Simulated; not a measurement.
**SnSe2 (1T monolayer): the gap up the ladder of methods**

What gap does each level of theory give for SnSe2 (1T monolayer), and in what time?

Program: an electronic-structure code. Level of theory: density functionals, hybrids and G0W0, plane waves, PAW. Results are calculated unless marked as measured.

### 1. Set-up

The cell holds 3 atoms: 1 Sn and 2 Se. Cell: a = 3.869 Å, b = 3.869 Å, c = 29.600 Å, α = 90.0°, β = 90.0°, γ = 120.0°. Vacuum lies along c.

As a file:

```cif
data_structure
_symmetry_space_group_name_H-M 'P 1'
_symmetry_Int_Tables_number 1
_cell_length_a 3.8693
_cell_length_b 3.8693
_cell_length_c 29.6000
_cell_angle_alpha 90.000
_cell_angle_beta 90.000
_cell_angle_gamma 120.000
_cell_volume 383.79
loop_
_atom_site_label
_atom_site_type_symbol
_atom_site_fract_x
_atom_site_fract_y
_atom_site_fract_z
_atom_site_occupancy
Sn1 Sn 0.00000 0.00000 0.50000 1
Se2 Se 0.33333 0.66667 0.55386 1
Se3 Se 0.66667 0.33333 0.44614 1
```

The structure was relaxed with PBE. The runs that relaxed it are not among those shown. The Coulomb interaction is cut off across the vacuum.

The logs state that the PAW files were generated under PBE.

### 2. PBE on the 6×6×1 mesh

Levels along a band path and on the mesh show where this functional puts the band edges.

This step: DFT, PBE, plane waves, PAW; PAW set soft_1.

input.yaml

```yaml
crystal:
  lattice:
    - [3.8693422625, 0.0, 0.0]
    - [-1.9346711312, 3.3509486952, 0.0]
    - [0.0, 0.0, 29.6]
  atoms:
    - { symbol: Sn, position: [0.0, 0.0, 0.5] }
    - { symbol: Se, position: [0.3333333333, 0.6666666667, 0.553855976] }
    - { symbol: Se, position: [0.6666666667, 0.3333333333, 0.446144024] }
  periodic: [true, true, false]
kpoints:
  mp_grid: { grid: [6, 6, 1] }
  band_path:
    path:
      - [0, 0, 0]
      - [0.5, 0, 0]
      - [0.3333333333333, 0.3333333333333, 0]
      - [0, 0, 0]
    npoints: 10
hamiltonian:
  xc: pbe
  pseudopotentials: { kind: paw, paw: { folder: soft_1 } }
scf:
  occupations: { method: fermi_dirac, width: 0.02 }
  n_extra_bands: 5
output:
  eigenvalues: true
  write_density: true
  write_potential: true
  elf: true
  volumetric_format: npy
```

Started as:

```
dft run input.yaml --threads 4 --pin off --max-ram 17510MiB --backend cpu --events-out ev --progress --plain --runs-dir out
```

Numbers of over 12 decimals in the logs are rounded to 6 here.

Log:

```text
scf.n_extra_bands = 5 over 23 filled bands (N_el = 46.0): the run solves 28 bands
Engine: dft, aarch64-unknown-linux-gnu
Pseudopotentials: kind: paw
Pseudopotential: Sn, paw, valence charge 14, recommended cutoff 420 eV (normal), soft_1/Sn.paw
Pseudopotential: Se, paw, valence charge 16, recommended cutoff 420 eV (normal), soft_1/Se.paw
Functional definition: PBE
  parameter kappa = 0.804
  parameter beta = 0.066725
  exchange = pbe_x(kappa = kappa, mu = beta*pi^2/3)
  correlation = pbe_c(beta = beta)
Crystal: 3 atoms, lattice volume = 383.793 Å³
Basis set: ecut = 420 eV, 7587 PW (Γ)
Bands: 28, of which v1, the nominal top of the filled ones, is band 23 counted from 1 (22 counted from 0)
Symmetry: 12 space group operations
Space group: P-3m1 (ITA 164), of the structure as read, at distance tolerance 7.3e-5 Å
k-points: 7 of 36
Non-local potential: Sn, projectors of the file, l = 0: 2, l = 1: 2, l = 2: 2, l = 3: 1
Non-local potential: Se, projectors of the file, l = 0: 2, l = 1: 2, l = 2: 3, l = 3: 1
PAW form: soft (Blöchl's): semilocal exchange-correlation on the pseudo side does not see the compensation charge
PAW one-centre angular grid: Sn, 590 points (default); XC on 64 Gauss nodes
PAW one-centre angular grid: Se, 590 points (default); XC on 64 Gauss nodes
Initial density: superposition of atomic densities (neutral atoms: chi_scale 0, normalization atom)
Initial wavefunctions: pseudopotential atomic-orbital guess
Functional: x = pbe(κ = 0.804, μ = 0.219515), c = pbe(β = 0.066725)
iter 1 solved again at ethr=2.33e-3 eV; its pass at ethr=3.10e-3 eV (dr2=1.07e0 eV) is discarded
SCF iter   1: F=—  HF=-16963.759341 eV  |F-HF|=—  |Δ(HF+E_count)|=         —  Δρ=1.35e-2  dr2=1.07e0  ethr=2.33e-3  ⟨swp⟩=1.4  Hψ=1496  notcnv=0
preconditioner: auto → Resta (q_TF=auto, 1.916 Å⁻¹)  ε∞=1.4  [insulator: Δε(μ)=1.104 eV  Ē_g=15.492 eV  σ=0.020 eV  W_gap=1.00  n_scr=36 (ndim 8)  ℏωp=9.7 eV  f_vac=0.764  D(μ)=0.00/eV (n_scr^D=0)  ε∞_Penn≈1.4  vacuum switching on, ρ_ref=1.7e-2 e/Å³]
SCF iter   2: F=—  HF=-16963.494315 eV  |F-HF|=—  |Δ(HF+E_count)|=   2.65e-1  Δρ=5.86e-3  dr2=1.60e-1  ethr=2.32e-3  ⟨swp⟩=4.0  Hψ=377  notcnv=0
SCF iter   3: F=—  HF=-16963.474900 eV  |F-HF|=—  |Δ(HF+E_count)|=   1.94e-2  Δρ=3.12e-3  dr2=3.77e-2  ethr=3.48e-4  ⟨swp⟩=3.6  Hψ=413  notcnv=0  defer=6
SCF iter   4: F=—  HF=-16963.472008 eV  |F-HF|=—  |Δ(HF+E_count)|=   2.89e-3  Δρ=9.05e-4  dr2=2.53e-3  ethr=8.20e-5  ⟨swp⟩=3.0  Hψ=313  notcnv=0  defer=6
SCF iter   5: F=—  HF=-16963.472253 eV  |F-HF|=—  |Δ(HF+E_count)|=   2.45e-4  Δρ=1.44e-4  dr2=8.96e-5  ethr=5.50e-6  ⟨swp⟩=2.6  Hψ=311  notcnv=0  defer=6
SCF iter   6: F=—  HF=-16963.472254 eV  |F-HF|=—  |Δ(HF+E_count)|=   1.55e-6  Δρ=4.50e-5  dr2=6.68e-6  ethr=1.95e-7  ⟨swp⟩=3.3  Hψ=363  notcnv=0  defer=6
SCF iter   7: F=—  HF=-16963.472258 eV  |F-HF|=—  |Δ(HF+E_count)|=   3.86e-6  Δρ=1.30e-5  dr2=3.15e-7  ethr=1.45e-8  ⟨swp⟩=3.1  Hψ=323  notcnv=0  defer=6
SCF iter   8: F=-16963.472259 eV  HF=-16963.472259 eV  |F-HF|=3.70e-9  |Δ(HF+E_count)|=   3.60e-7  Δρ=1.39e-6  dr2=1.28e-8  ethr=2.17e-10  ⟨swp⟩=12.1  Hψ=740  notcnv=0
SCF 1 converged in 8 iterations: F = -16963.472259 eV  dr2 = 1.28e-8
[...]
NSCF: frozen V_eff on 31 k-points
WARN: The output density's exchange-correlation potential varies sharply where the density is thin. Do not read a vacuum level from v_tot or v_xc, or from such a field of the output density. On a cell that repeats whose density bears no net charge and no dipole along the vacuum's axis use v_es (v_loc + v_h of the components); under efield.dipole_correction with no amplitude use v_es + v_field, which holds any externa [...]
SCF converged after 8 iterations
Free energy (F): -16963.472259 eV
Harris-Foulkes:  -16963.472259 eV  (|F-HF|=3.70e-9)
Internal energy: -16963.472259 eV  (E = F + TS)
E sigma→0 (E₀):  -16963.472259 eV
Fermi energy:    -5.647700 eV
--- Per-component energies (eV) ---
  E_band       = -1499.407380
  E_kinetic    = 388.375711
  E_local      = -91698.686956  (includes V_loc(G=0)·N_el)
  E_nonlocal   = -563.659934
  E_hartree    = 45668.502128
  E_xc         = -294.643927
  E_vxc        = -259.219188  (∫ρ·V_xc dr)
  E_paw        = -8631.812991  (= ΣΔE_a)
  E_vpaw       = -703.239772  (= ΣTr[D̂ρ^β])
  E_aug_tail   = -0.000464  (compensation charges beyond the density's cutoff)
  E_ewald      = 38168.454174
  E_smearing   = -0.000000  (= −TS)
  E_closure    = -0.000000  (closes the sum)
  Σ components = -16963.472259   (vs F -16963.472259, Δ=0.00e0)
--- Band table (eV; the first three rows and the last of 7) ---
  k-point 0: bands = [... 19 lower, -6.5087, -6.5087, -6.1288, -6.1288, -4.5443, -2.9964, -1.4759, -1.4759, ... 1 higher]
  k-point 1: bands = [... 19 lower, -7.2331, -7.1499, -6.9102, -6.0536, -3.8870, -2.2294, -1.1711 (-1.1711°), -0.9487, ... 1 higher]
  k-point 2: bands = [... 19 lower, -8.1856, -7.9027, -6.7108, -6.2434, -4.7568, -1.8890, -0.6100, -0.3855, ... 1 higher]
  k-point 6: bands = [... 19 lower, -9.5527, -9.1768, -6.8237, -6.8237, -4.2366, -0.7720, -0.7720, 0.4898, ... 1 higher]
  ° read free of the cell's end (the report's vacuum.weakly_bound_levels)
```

The job ended after 3.4 s (4 threads of Arm Neoverse V1, shared host; peak memory 0.67 GiB).

This step gave:

```yaml
filled_bands: 23
gap: 0.7903 eV
valence_top_at: k = (0.150, 0.000, 0.000)
conduction_bottom_at: M
least_direct_gap: 1.102 eV
cell_height: 29.60 Å
thickness_between_outer_atoms: 3.188 Å
ionisation_potential_top_face: 6.046 eV
electron_affinity_top_face: 5.256 eV
```

Over mesh and path the gap is 0.790 eV, from k = (0.150, 0.000, 0.000) to k = (0.500, 0.000, 0.000). The least direct gap found is 1.102 eV, at k = (0.500, 0.000, 0.000). On the 6×6×1 mesh alone the same run gives 0.798 eV, so that mesh misses an edge of PBE: 0.798 − 0.790 = +0.008 eV. The program's warnings for this run: xc potential rough in thin density.

### 3. PBE+SOC on the 9×9×1 mesh

This run has two-component orbitals with spin-orbit coupling.

This step: DFT, PBE with spin-orbit coupling, plane waves, PAW; PAW set soft_1.

input.yaml, as its differences from that of step 2:

```diff
@@ -11,3 +11,3 @@
 kpoints:
-  mp_grid: { grid: [6, 6, 1] }
+  mp_grid: { grid: [9, 9, 1] }
   band_path:
@@ -21,11 +21,10 @@
   xc: pbe
-  pseudopotentials: { kind: paw, paw: { folder: soft_1 } }
+  pseudopotentials: { kind: paw_fr, paw: { folder: soft_1 } }
 scf:
   occupations: { method: fermi_dirac, width: 0.02 }
-  n_extra_bands: 5
+  n_extra_bands: 10
+magnetization:
+  noncollinear: true
+  spin_orbit: true
 output:
   eigenvalues: true
-  write_density: true
-  write_potential: true
-  elf: true
-  volumetric_format: npy
```

Log:

```text
[...]
non-collinear run that drives no moment, with spin-orbit: no starting moment large enough to seed its density (crystal.atoms[].spin), no starting occupations that ask for one, no magnetisation constraint and no magnetic field, so the semilocal B_xc is pinned to zero
Crystal: 3 atoms, lattice volume = 383.793 Å³
Basis set: ecut = 420 eV, 7587 PW (Γ)
Bands: 56, of which v1, the nominal top of the filled ones, is band 46 counted from 1 (45 counted from 0)
Symmetry: 12 space group operations + 12 with time reversal
[...]
k-points: 12 of 81
Projection manifold: j_resolved (fully-relativistic pseudo-atomic orbitals)
[...]
SCF iter   1: F=—  HF=-16966.231976 eV  |F-HF|=—  |Δ(HF+E_count)|=         —  Δρ=1.34e-2  dr2=1.04e0  dr2_m=0.00e0 (ungated)  ethr=2.27e-3  |M|=0.00e0 ∫|m|=0.00e0 μB  |m|>n=0.0e0 m-floor=0.0e0 τ_xc=0.0e0  β_m=0.30  ⟨swp⟩=1.1  Hψ=2675  notcnv=0
[...]
Magnetization: |M| = 0.0000 μB,  M = (+0.0000, +0.0000, +0.0000) μB
Absolute magnetization: 0.0000 μB (∫|m|)
  site 0: m = (+0.0000, +0.0000, +0.0000) μB, |m| = 0.0000 μB  (R = 1.13 Å)
  site 1: m = (+0.0000, +0.0000, +0.0000) μB, |m| = 0.0000 μB  (R = 1.13 Å)
  site 2: m = (+0.0000, +0.0000, +0.0000) μB, |m| = 0.0000 μB  (R = 1.13 Å)
Free energy (F): -16965.955794 eV
[...]
Internal energy: -16965.955794 eV  (E = F + TS)
E sigma→0 (E₀):  -16965.955794 eV
Fermi energy:    -5.603901 eV
[...]
--- Band table (eV; the first three rows and the last of 12) ---
  k-point 0: bands = [... 42 lower, -6.2793, -6.2793, -5.9997, -5.9997, -4.5315, -4.5315, -3.0400, -3.0400, ... 6 higher]
  k-point 1: bands = [... 42 lower, -6.6423, -6.6423, -6.0358, -6.0358, -4.0000, -4.0000, -2.4454, -2.4454, ... 6 higher]
  k-point 2: bands = [... 42 lower, -6.8499, -6.8499, -6.0930, -6.0930, -4.0797, -4.0797, -2.0998, -2.0998, ... 6 higher]
  k-point 11: bands = [... 42 lower, -6.8637, -6.8637, -6.7911, -6.7911, -4.2350, -4.2350, -0.8770, -0.8770, ... 6 higher]
  ° read free of the cell's end (the report's vacuum.weakly_bound_levels)
[key lines of the parts left out:]
SCF converged after 8 iterations
```

The job ended after 43 s (4 threads; peak memory 1.6 GiB; 2.8 min of CPU time).

This step gave:

| Property | Result |
| --- | --- |
| filled bands | 46 |
| gap | 0.7576 eV |
| valence top at | Γ |
| conduction bottom at | M |
| least direct gap | 1.085 eV |
| cell height | 29.60 Å |
| thickness between outer atoms | 3.188 Å |
| ionisation potential (top face) | 6.000 eV |
| electron affinity (top face) | 5.242 eV |

Over mesh and path the gap is 0.758 eV, from k = Γ to k = (0.500, 0.000, 0.000). The least direct gap found is 1.085 eV, at k = (0.500, 0.000, 0.000). On the 9×9×1 mesh alone the same run gives 0.813 eV, so that mesh misses an edge of PBE+SOC: 0.813 − 0.758 = +0.055 eV. PBE+SOC against PBE: 0.758 − 0.790 = −0.032 eV. The runs also differ in mesh (6×6×1 and 9×9×1), and the valence top lies at another k point, so how much of this comes from spin-orbit coupling alone is not known.

### 4. r2SCAN on the 9×9×1 mesh

r2SCAN is a meta-GGA: it depends on the kinetic-energy density as well as on the density and its gradient.

This step: DFT, r2SCAN, plane waves, PAW; PAW set soft_1.

input.yaml, the sections that differ from step 3:

```yaml
kpoints:
  mp_grid: { grid: [9, 9, 1] }
  band_path:
    path:
      - [0.0, 0.0, 0.0]
      - [0.5, 0.0, 0.0]
      - [0.3333333333, 0.3333333333, 0.0]
      - [0.15, 0.0, 0.0]
    npoints: 1
hamiltonian:
  xc: r2scan
  pseudopotentials: { kind: paw, paw: { folder: soft_1 } }
scf:
  occupations: { method: fixed }
  n_extra_bands: 5
# crystal, output: as in step 3
# magnetization: removed
```

Log:

```text
[...]
Crystal: 3 atoms, lattice volume = 383.793 Å³
Basis set: ecut = 500 eV, 9677 PW (Γ), exchange–correlation on 120×120×864 points (64 copies of the dense FFT grid, shifted against one another)
Bands: 28, of which v1, the nominal top of the filled ones, is band 23 counted from 1 (22 counted from 0)
Symmetry: 12 space group operations
[...]
k-points: 12 of 81
[...]
k-point 1: bands = [... 19 lower, -7.3726, -7.2240, -7.0090, -6.3801, -3.9875, -2.2049, -1.4394 (-1.4394°), -1.1263, ... 1 higher]
  k-point 2: bands = [... 19 lower, -8.0072, -7.8041, -7.1872, -6.4352, -4.1038, -1.8548, -0.5850 (-0.5850°), -0.4937, ... 1 higher]
  k-point 11: bands = [... 19 lower, -9.9453, -9.5811, -7.1646, -7.1646, -4.2737, -0.5760, -0.5760, 0.6921, ... 1 higher]
  ° read free of the cell's end (the report's vacuum.weakly_bound_levels)
[key lines of the parts left out:]
SCF converged after 8 iterations
Free energy (F): -16996.190872 eV
Fermi energy:    -6.380063 eV
```

It took 7 s on 4 threads; peak memory 1.4 GiB; 26 s of CPU time.

This step gave:

```yaml
gap: 1.069 eV
valence_top_at: k = (0.150, 0.000, 0.000)
conduction_bottom_at: M
least_direct_gap: 1.384 eV
ionisation_potential_top_face: 6.380 eV
electron_affinity_top_face: 5.311 eV
```

Over mesh and listed points the gap is 1.069 eV, from k = (0.150, 0.000, 0.000) to k = (0.500, 0.000, 0.000). The least direct gap found is 1.384 eV, at k = (0.500, 0.000, 0.000). On the 9×9×1 mesh alone the same run gives 1.129 eV, so that mesh misses an edge of r2SCAN: 1.129 − 1.069 = +0.060 eV. r2SCAN against PBE: 1.069 − 0.790 = +0.279 eV. The runs also differ in mesh (6×6×1 and 9×9×1) and plane-wave cutoff (420 eV and 500 eV), so how much of this comes from the functional alone is not known.

### 5. HSE06 on the 3×3×1 mesh

HSE06 mixes in a quarter of exact exchange at short range.

This step: DFT, HSE06, plane waves, PAW; PAW set soft_1.

input.yaml, as its differences from that of step 4:

```diff
@@ -11,3 +11,3 @@
 kpoints:
-  mp_grid: { grid: [9, 9, 1] }
+  mp_grid: { grid: [3, 3, 1] }
   band_path:
@@ -20,3 +20,3 @@
 hamiltonian:
-  xc: r2scan
+  xc: hse06
   pseudopotentials: { kind: paw, paw: { folder: soft_1 } }
@@ -25,2 +25,3 @@
   n_extra_bands: 5
+  convergence: { dr2_threshold: 1.0e-10 }
 output:
```

Log:

```text
[...]
exact exchange: scf.exx.singularity resolves to wigner_seitz, which cuts the screened interaction at the faces of the exchange supercell's Wigner-Seitz cell, so that each pair interacts once, at the shortest of its separations (the periodic images that this leaves out come, for a point-like exchange hole, to about 0.001 eV on a filled level). The cut falls within the interaction's reach, and what an exchange supercel [...]
[...]
Internal energy: -16970.199237 eV  (E = F + TS)
E sigma→0 (E₀):  -16970.199237 eV
Fermi energy:    -6.634824 eV
[...]
--- Band table (eV) ---
  k-point 0: bands = [... 19 lower, -7.0810, -7.0810, -6.6348, -6.6348, -4.2529, -2.6364, -1.0669, -1.0669, ... 1 higher]
  k-point 1: bands = [... 19 lower, -8.8723, -8.5992, -7.2731, -6.7485, -4.5354, -1.4940, -0.2405, 0.1198, ... 1 higher]
  k-point 2: bands = [... 19 lower, -10.3568, -9.9634, -7.3740, -7.3740, -3.9751, -0.3316, -0.3316, 1.0539, ... 1 higher]
  the weakly bound empty levels are not read free of the cell's end (exact_exchange)
[key lines of the parts left out:]
Free energy (F): -16970.199237 eV
```

The job ended after 42 s (4 threads; peak memory 2.3 GiB).

Numbers from this step:

| Quantity | Value |
| --- | --- |
| gap | 1.460 eV |
| valence top at | k = (0.150, 0.000, 0.000) |
| conduction bottom at | M |
| least direct gap | 1.798 eV |
| ionisation potential (top face) | 6.539 eV |
| electron affinity (top face) | 5.079 eV |
| exact-exchange fraction | 0.25 |

Over mesh and listed points the gap is 1.460 eV, from k = (0.150, 0.000, 0.000) to k = (0.500, 0.000, 0.000). The least direct gap found is 1.798 eV, at k = (0.500, 0.000, 0.000). On the 3×3×1 mesh alone the same run gives 2.099 eV, so that mesh misses an edge of HSE06: 2.099 − 1.460 = +0.639 eV. HSE06 against PBE: 1.460 − 0.790 = +0.670 eV. The runs also differ in mesh (6×6×1 and 3×3×1), so how much of this comes from the functional alone is not known.

### 6. PBE0 on the 3×3×1 mesh

PBE0 mixes in a quarter of exact exchange at all distances.

This step: DFT, PBE0, plane waves, PAW; PAW set soft_1.

input.yaml, as its differences from that of step 5:

```diff
@@ -20,3 +20,3 @@
 hamiltonian:
-  xc: hse06
+  xc: pbe0
   pseudopotentials: { kind: paw, paw: { folder: soft_1 } }
@@ -25,4 +25,7 @@
   n_extra_bands: 5
-  convergence: { dr2_threshold: 1.0e-10 }
 output:
   eigenvalues: true
+  write_density: true
+  write_potential: true
+  elf: true
+  volumetric_format: npy
```

Log:

```text
[...]
Crystal: 3 atoms, lattice volume = 383.793 Å³
Basis set: ecut = 420 eV, 7587 PW (Γ)
Bands: 28, of which v1, the nominal top of the filled ones, is band 23 counted from 1 (22 counted from 0)
Symmetry: 12 space group operations
[...]
k-points: 3 of 9
[...]
SCF iter   6: F=-16963.079762 eV  HF=-16963.079750 eV  |F-HF|=1.22e-5  |Δ(HF+E_count)|=   8.87e-5  Δρ=7.79e-5  dr2=1.43e-5  ethr=1.18e-6  ⟨swp⟩=3.7  Hψ=205  notcnv=0  defer=1
[...]
Internal energy: -16969.320987 eV  (E = F + TS)
E sigma→0 (E₀):  -16969.320987 eV
Fermi energy:    -6.996395 eV
[...]
--- Band table (eV) ---
  k-point 0: bands = [... 19 lower, -7.4561, -7.4561, -6.9964, -6.9964, -3.9157, -2.2860, -0.6999, -0.6999, ... 1 higher]
  k-point 1: bands = [... 19 lower, -9.2589, -8.9864, -7.6426, -7.1120, -4.1891, -1.1406, 0.1150, 0.4946, ... 1 higher]
  k-point 2: bands = [... 19 lower, -10.7585, -10.3613, -7.7407, -7.7407, -3.6197, 0.0320, 0.0320, 1.4330, ... 1 higher]
  the weakly bound empty levels are not read free of the cell's end (exact_exchange)
[key lines of the parts left out:]
Free energy (F): -16969.320987 eV
```

Elapsed: 43 s, on 4 threads; peak memory 2.3 GiB; 2.6 min of CPU time.

Numbers from this step:

| Quantity | Value |
| --- | --- |
| gap | 2.134 eV |
| valence top at | k = (0.150, 0.000, 0.000) |
| conduction bottom at | M |
| least direct gap | 2.522 eV |
| ionisation potential (top face) | 6.881 eV |
| electron affinity (top face) | 4.747 eV |
| exact-exchange fraction | 0.25 |

Over mesh and listed points the gap is 2.134 eV, from k = (0.150, 0.000, 0.000) to k = (0.500, 0.000, 0.000). The least direct gap found is 2.522 eV, at k = (0.500, 0.000, 0.000). On the 3×3×1 mesh alone the same run gives 2.807 eV, so that mesh misses an edge of PBE0: 2.807 − 2.134 = +0.673 eV. PBE0 against HSE06: 2.134 − 1.460 = +0.674 eV, with the same mesh, files and cutoff, and both edges at the same k points. The program's warnings for this run: xc potential rough in thin density.

[end of part 1 of 2]

[Paths, hosts, dates, memory and timing lines, banners, echoed tables and standing remarks are left out of the program output.]

[Logs are printed without paths, hosts, clocks, repeated set-up lines and the standing remarks that a program may print on its own settings, such as how far it seeks lower states.]

[Runs of the session that timed out or met a known fault of the program may be left out.]

[Cells called generated may have been cut or substituted from an entry of the Crystallography Open Database or the Materials Project.]

[Hosts, paths, dates, database ids (printed as entryN), source tags and the programs' standing remarks are cut or masked in the printed files.]
